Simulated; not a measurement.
Records of electronic-structure calculations.

**Mn7Ru, from a guessed structure to a relaxed one**

The structure is hexagonal, space group P-6m2 (No. 187). The conventional cell has a = 5.053 Å, b = 5.053 Å, c = 4.058 Å, α = 90.00°, β = 90.00°, γ = 120.00°. Ru has 12 Mn at 2.52 to 2.53 Å nearest. Mn has 12 Mn at 2.50 to 2.53 Å nearest. Nearest to Mn lie 10 Mn at 2.46 to 2.60 Å and 2 Ru at 2.52 Å. Nearest to Mn lie 10 Mn at 2.49 to 2.53 Å and 2 Ru at 2.53 Å. Farther neighbours are not listed.

```
Ru Mn
1.0
     5.05292    0.00000    0.00000
    -2.52646    4.37596    0.00000
     0.00000    0.00000    4.05760
Ru Mn
1 7
Cartesian
  0.0000 0.0000 2.0288
  2.5265 1.4587 0.0000
  0.0000 1.4994 0.0000
  1.2279 3.6262 0.0000
  -1.2279 3.6262 0.0000
  1.2638 2.1876 2.0288
  -1.2638 2.1876 2.0288
  0.0000 4.3767 2.0288
```

```
method               : DFT, PBE, plane-wave PAW, files of the set soft_1, scalar-relativistic, ferromagnetic start, cell and ions relaxed at zero pressure; PAW set soft_1
program              : unnamed code
settings             : cutoff 420 eV, 6×6×7 k-mesh, Fermi-Dirac occupations, smearing width 0.05 eV, collinear spin, PAW set soft 1, starting moments 1 4 4 4 4 4 4 4 μB
cost                 : 1 run, 3.2 min in all on 4 threads of Arm Neoverse V1, shared host (the runs of this entry)
notes                : The run is spin-polarised, with a total moment of 0.20 μB a cell (absolute 4.52). The program’s warnings: seeded moment not kept.
space group, relaxed : P-6m2
conventional cell    : a = 5.053, b = 5.053, c = 4.058 Å; α = 90.0°, β = 90.0°, γ = 120.0°
volume per atom      : 11.21 Å³ (guess 11.43)
total moment         : 0.20 μB in the cell of 8 atoms
```

Mn7Ru relaxes to P-6m2 with a = 5.053, b = 5.053 and c = 4.058 Å. The guessed volume was 2 % too large.

[Logs are printed without paths, hosts, clocks, repeated set-up lines and the standing remarks that a program may print on its own settings, such as how far it seeks lower states.]

[Hosts, paths, dates, database ids (printed as entryN), source tags and the programs' standing remarks are cut or masked in the printed files.]
